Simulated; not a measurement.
Planning a run of the program on SnS2 (2H monolayer). The input:

```yaml
crystal:
  lattice:
    - [3.614401902, 0.0, 0.0]
    - [-1.807200951, 3.1301638666, 0.0]
    - [0.0, 0.0, 29.7]
  atoms:
    - { symbol: Sn, position: [0.3333333333, 0.6666666667, 0.5] }
    - { symbol: S, position: [0.6666666667, 0.3333333333, 0.5544052191] }
    - { symbol: S, position: [0.6666666667, 0.3333333333, 0.4455947809] }
  periodic: [true, true, false]
kpoints:
  mp_grid: { grid: [6, 6, 1] }
hamiltonian:
  xc: pbe
  pseudopotentials: { kind: paw, paw: { folder: soft_1 } }
scf:
  occupations: { method: fixed }
  convergence: { dr2_threshold: 1.0e-10 }
gw:
  n_empty_bands: 651
  ecut_chi: 90.0
  qp_bands: [v2, c2]
  qp_kpoints: band_edges
  screening: { model: contour_deformation }
```

```sh
dft run input.yaml --threads 4 --pin off --max-ram 17510MiB --backend cpu --events-out ev --progress --plain --runs-dir out
```

How long will it take on 4 threads of Arm Neoverse V1, shared host, and how much memory?

It took 10 min; on shared hardware allow 5.2 min to 21 min. Peak host memory was 7.5 GiB. The sizes that set the cost: 6435 plane waves a state, 7 irreducible k points, 664 bands summed, 639 plane waves in the screening and 11 SCF cycles.

The screening grows as filled bands × empty bands × pairs of k points, times the square of the screening basis for the matrix.

[Paths, hosts, dates, memory and timing lines, banners, echoed tables and standing remarks are left out of the program output.]

[Logs are printed without paths, hosts, clocks, repeated set-up lines and the standing remarks that a program may print on its own settings, such as how far it seeks lower states.]

[Runs of the session that timed out or met a known fault of the program may be left out.]

[Cells called generated may have been cut or substituted from an entry of the Crystallography Open Database or the Materials Project.]

[Hosts, paths, dates, database ids (printed as entryN), source tags and the programs' standing remarks are cut or masked in the printed files.]
